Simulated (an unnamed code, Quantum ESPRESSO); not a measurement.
## Equation of state of rock salt GaN

How stiff is rock salt GaN under hydrostatic load? Each row scales the relaxed cell evenly and relaxes the atoms. The symmetry of the cell is held, so distortions that would lower it, which this phase may prefer, aren't tested. The phase is followed to these pressures whether or not it stays the stable one.

Calculated with the unnamed code, PBEsol, PAW files of the set soft_1, cutoff 600 eV, Fermi–Dirac smearing 0.02 eV, k-mesh 11×11×11, no spin polarisation, no spin-orbit coupling.

Reference cell, relaxed at zero pressure with PBEsol (Fm-3m): a = 2.9841 Å, b = 2.9841 Å, c = 2.9841 Å, α = 60.00°, β = 60.00°, γ = 60.00°.

```csv
atom,x,y,z
Ga,0.0000,0.0000,0.0000
N,0.5000,0.5000,0.5000
```

```csv
V (Å³/atom),V/V0,P (GPa),E − E0 (meV/atom)
8.8310,0.9400,16.542,27.5
9.2068,0.9800,4.913,2.8
9.5826,1.0200,−4.396,2.6
9.7705,1.0400,−8.325,10.1
9.9584,1.0600,−11.835,22.0
```

V0 = 9.3947 Å³ an atom, where the residual pressure P0 is −0.001 GPa. **Question.** Fit the Birch–Murnaghan law and give the pressure and the energy at V = 9.0189 Å³ an atom, a row left out above.

With the Eulerian strain f = ½[(V0/V)^(2/3) − 1] and F = (P − P0)/[3f(1 + 2f)^(5/2)], the third-order law is the line F = B0 + (3/2) B0 (B′ − 4) f.

| f | F (GPa) |
| --- | --- |
| 0.02106 | 236.21 |
| 0.00678 | 233.59 |
| −0.00656 | 230.90 |
| −0.01290 | 229.54 |
| −0.01905 | 228.17 |

A straight line through the 5 rows: the means are −0.002134 for f and 231.68 for F, Σ(Δx)² = 0.001039 and ΣΔxΔy = 0.208, so the slope is 0.208/0.001039 = 200.14 and the intercept 231.68 − (200.14)(−0.002134) = 232.11.

Hence B0 = 232.1 GPa and B′ = 4 + (200.1)/(1.5 × 232.1) = 4.57. For the withheld volume f = 0.01379, F = 234.87 GPa and P = 10.40 GPa. The run itself gives 10.40 GPa, so the estimate misses by 0.00 GPa, a rounding's worth.

Integrating the same law gives E − E0 = (9/2) B0 V0 f²[1 + (B′ − 4) f] + P0(V0 − V), with 1 GPa Å³ = 6.2415 meV: 11.7 meV an atom. The run itself gives 11.7 meV, so the estimate misses by 0.0 meV, a rounding's worth.

The same fit over all rows at other levels or in other programs gives B0 = 232 GPa with PBEsol (Quantum ESPRESSO, PseudoDojo), 243 GPa with r2SCAN (unnamed code) and 233 GPa with PBEsol (Quantum ESPRESSO, GBRV).

Measured cost of this study's runs, whether or not they are used above (GaN, 2 atoms, k-mesh 11×11×11), on shared hosts:

| program | run | level | cutoff | hardware | runs | wall time |
| --- | --- | --- | --- | --- | --- | --- |
| unnamed code | cell relaxation | PBEsol | 600 eV | 8 threads of Arm Neoverse V1 | 1 | 2.4 s |
| unnamed code | relaxation of atoms and bands | PBEsol | 600 eV | 8 threads of Arm Neoverse V1 | 7 | 1.1 to 1.8 s each |
| unnamed code | cell relaxation | r2SCAN | 600 eV | 4 threads of Arm Neoverse V1 | 1 | 3.7 s |
| unnamed code | relaxation of atoms and bands | r2SCAN | 600 eV | 4 threads of Arm Neoverse V1 | 7 | 2.8 to 3.5 s each |

[Logs are printed without paths, hosts, clocks, repeated set-up lines and the standing remarks that a program may print on its own settings, such as how far it seeks lower states.]

[This study's Quantum ESPRESSO runs used version 7.5.]
